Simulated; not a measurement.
# Changed inputs in constrained RPA: TiO2 (1T sheet), part 2 of 2

Aim: hold the target of a cRPA run on TiO2 (1T sheet) and move one thing at a time.

Constrained RPA on PBEsol, plane waves, PAW.

So far. Step 4 (Changed: accuracy low): On the Ti t2g shell, screening brings the on-site interaction from 15.7 eV down to U = 4.40 eV. Step 5 (Changed: smooth pair densities): On the Ti t2g shell, screening brings the on-site interaction from 15.7 eV down to U = 4.46 eV.

### Step 6. Changed: a wide Fermi-Dirac smearing

input.yaml reads:

```yaml
crystal:
  lattice:
    - [0.0, 2.09137649, 2.09137649]
    - [2.09137649, -2.09137649, 0.0]
    - [16.48760825, 16.48760825, -16.48760825]
  atoms:
    - { symbol: Ti, position: [0.0, 0.0, 0.3217853089] }
    - { symbol: O, position: [0.3333333333, 0.6666666667, 0.3554249947] }
    - { symbol: O, position: [0.6666666667, 0.3333333333, 0.2881456232] }
  periodic: [true, true, false]
kpoints:
  mp_grid: { grid: [12, 12, 1] }
hamiltonian:
  xc: pbesol
scf:
  occupations: { method: fermi_dirac, width: 0.5 }
  n_extra_bands: 19
  max_iter: 150
  lower_state_search: "off"
output:
  crpa:
    kmesh: [6, 6, 1]
    target_bands: [c1, c3]
    projections: [{ species: Ti, l: d, shell: 3, orbitals: [dxz, dyz, dxy] }]
```

Command:

```console
$ dft run input.yaml --threads 4 --pin off --max-ram 14745MiB --backend cpu --events-out ev --progress --plain --runs-dir out
```

Numbers of over 12 decimals in the logs are rounded to 6 here.

Output:

```text
scf.n_extra_bands = 19 over 12 filled bands (N_el = 24.0): the run solves 31 bands
Engine: dft, aarch64-unknown-linux-gnu
Pseudopotentials: kind: paw
Pseudopotential: Ti, paw, valence charge 12, recommended cutoff 420 eV (normal), Ti.paw
Pseudopotential: O, paw, valence charge 6, recommended cutoff 420 eV (normal), O.paw
Functional definition: PBEsol
  exchange = pbesol_x
  correlation = pbesol_c
[...]
k-point 18: bands = [... 8 lower, -11.1667, -9.8188, -9.8188, -9.4226, -5.1925, -4.1027, -4.1027, -1.6382, ... 15 higher]
  the weakly bound empty levels are not read free of the cell's end (no_gap_told)
Error: cRPA refused: cRPA: band v3 at k-index 0 must be full below output.crpa.target_bands = [c1, c3] or empty above, but its occupation deviates by 1.35e-2 of a full band (tolerance 1e-3). Include the band in the window or, for the tail of a fermi_dirac temperature, lower scf.occupations.width or leave the width out
[key lines of the parts left out:]
SCF converged after 7 iterations
Free energy (F): -3599.492492 eV
Fermi energy:    -6.902243 eV
```

The job ended after 3.9 s (4 threads of Arm Neoverse V1, shared host; peak memory 0.53 GiB).

The self-consistent loop converged; the step after it was not made. The program's words: cRPA refused: cRPA: band v3 at k-index 0 must be full below output.crpa.target_bands = [c1, c3] or empty above, but its occupation deviates by 1.35e-2 of a full band (tolerance 1e-3). Include the band in the window or, for the tail of a fermi_dirac temperature, lower scf.occupations.width or leave the width out

The fault put into this input: a wide Fermi-Dirac smearing.

### Step 7. Changed: potentials

This step: constrained RPA on PBEsol, plane waves, norm-conserving pseudopotentials.

Edit input.yaml of step 6 so:

```diff
@@ -14,4 +14,5 @@
   xc: pbesol
+  pseudopotentials: { kind: nc }
 scf:
-  occupations: { method: fermi_dirac, width: 0.5 }
+  occupations: { method: gaussian, width: 0.08 }
   n_extra_bands: 19
```

Output:

```text
[...]
Crystal: 3 atoms, lattice volume = 216.343 Å³
Basis set: ecut = 1142.878222 eV, 18955 PW (Γ)
Bands: 31, of which v1, the nominal top of the filled ones, is band 12 counted from 1 (11 counted from 0)
Symmetry: 12 space group operations
[...]
k-points: 19 of 144
[...]
° read free of the cell's end (the report's vacuum.weakly_bound_levels)
[...]
χ-basis size per q: N_G = 763..798
[...]
Site 0, 3D, 3 of 5 d orbitals (Wannier functions 1, 2, 3; wannier90's mr 2, 3, 5):
      screened: U = 4.4745 eV, U' = 3.6308 eV, J = 0.4122 eV
      screened, to within: U = 9.4e-3 eV, U' = 9.4e-3 eV, J = 7.2e-4 eV
      bare: V = 15.6973 eV, V' = 14.5381 eV, J = 0.5510 eV
[...]
[key lines of the parts left out:]
SCF converged after 11 iterations
Free energy (F): -2515.356654 eV
Fermi energy:    -6.983709 eV
```

Elapsed: 2.8 min, on 4 threads; peak memory 4.1 GiB; 11 min of CPU time.

This step gave:

```
U                                                 : 4.474 eV
U prime (inter-orbital)                           : 3.631 eV
J                                                 : 0.4122 eV
bare V                                            : 15.70 eV
bare J                                            : 0.5510 eV
stated bound on U                                 : 0.009336 eV
U over bare V                                     : 0.2850
electrons in the window                           : 0
head of the constrained inverse dielectric matrix : 0.6718
least eigenvalue of the projection's overlap      : 0.6285
target functions                                  : 3
bands in the sums                                 : 30
width of the target bands                         : 1.801 eV
weight of the projected orbitals in the window    : 0.8338
```

On the Ti t2g shell, screening brings the on-site interaction from 15.7 eV down to U = 4.47 eV.

### Step 8. Changed: r2SCAN

This step: constrained RPA on r2SCAN, plane waves, PAW.

Edit input.yaml of step 7 so:

```diff
@@ -13,4 +13,3 @@
 hamiltonian:
-  xc: pbesol
-  pseudopotentials: { kind: nc }
+  xc: r2scan
 scf:
```

Output:

```text
[...]
Crystal: 3 atoms, lattice volume = 216.343 Å³
Basis set: ecut = 500 eV, 5589 PW (Γ), exchange–correlation on 96×96×864 points (64 copies of the dense FFT grid, shifted against one another)
Bands: 31, of which v1, the nominal top of the filled ones, is band 12 counted from 1 (11 counted from 0)
Symmetry: 12 space group operations
[...]
k-points: 19 of 144
[...]
° read free of the cell's end (the report's vacuum.weakly_bound_levels)
[...]
χ-basis size per q: N_G = 763..798
[...]
Site 0, 3D, 3 of 5 d orbitals (Wannier functions 1, 2, 3; wannier90's mr 2, 3, 5):
      screened: U = 4.8937 eV, U' = 4.0009 eV, J = 0.4370 eV
      screened, to within: U = 1.1e-2 eV, U' = 1.1e-2 eV, J = 6.1e-4 eV
      bare: V = 16.1304 eV, V' = 14.9319 eV, J = 0.5748 eV
[...]
[key lines of the parts left out:]
SCF converged after 9 iterations
Free energy (F): -3645.782233 eV
Fermi energy:    -7.139227 eV
```

The job ended after 84 s (4 threads; peak memory 1.8 GiB; 5.3 min of CPU time).

Numbers from this step:

- U: 4.894 eV
- U prime (inter-orbital): 4.001 eV
- J: 0.4370 eV
- bare V: 16.13 eV
- bare J: 0.5748 eV
- stated bound on U: 0.01017 eV
- U over bare V: 0.3034
- electrons in the window: 0
- head of the constrained inverse dielectric matrix: 0.6954
- least eigenvalue of the projection's overlap: 0.6454
- target functions: 3
- bands in the sums: 30
- width of the target bands: 1.807 eV
- weight of the projected orbitals in the window: 0.8435

On the Ti t2g shell, screening brings the on-site interaction from 16.1 eV down to U = 4.89 eV.

### Step 9. Side by side

Times are wall times on 4 threads of Arm Neoverse V1, shared host, good to a factor of about two.

```tsv
run	bare V (eV)	U (eV)	J (eV)	bound on U (eV)	width (eV)	time
target window	15.71	4.450	0.412	0.0101	1.80	45 s
9×9×1 mesh	15.69	4.454	0.412	0.0101	1.80	2.1 min
accuracy low	15.71	4.404	0.409	0.1322	1.80	30 s
smooth pair densities	15.71	4.464	0.421	0.0114	1.80	41 s
potentials	15.70	4.474	0.412	0.0093	1.80	2.8 min
r2SCAN	16.13	4.894	0.437	0.0102	1.81	84 s
```

### Step 10. Summary of results

```yaml
target_window: U 4.45 eV, J 0.41 eV
9x9x1_mesh: U 4.45 eV, J 0.41 eV
accuracy_low: U 4.40 eV, J 0.41 eV
smooth_pair_densities: U 4.46 eV, J 0.42 eV
potentials: U 4.47 eV, J 0.41 eV
r2scan: U 4.89 eV, J 0.44 eV
```

9×9×1 mesh moves U by +0.004 eV (within the solver's bounds, for the mean over orbitals) at 2.8 times the time. Accuracy low moves U by −0.05 eV (within the solver's bounds, for the mean over orbitals). Smooth pair densities moves U by +0.01 eV (within the solver's bounds, for the mean over orbitals). Potentials moves U by +0.02 eV at 3.8 times the time. r2SCAN moves U by +0.44 eV. The printed bound covers the solver alone, not the mesh. The parent state is non-magnetic and the interaction static (zero frequency); U depends on the window and the orbitals, so it belongs to this model alone.

[Paths, hosts, dates, memory and timing lines, banners, echoed tables and standing remarks are left out of the program output.]

[Logs are printed without paths, hosts, clocks, repeated set-up lines and the standing remarks that a program may print on its own settings, such as how far it seeks lower states.]

[Runs of the session that timed out or met a known fault of the program may be left out.]

[Hosts, paths, dates, database ids (printed as entryN), source tags and the programs' standing remarks are cut or masked in the printed files.]
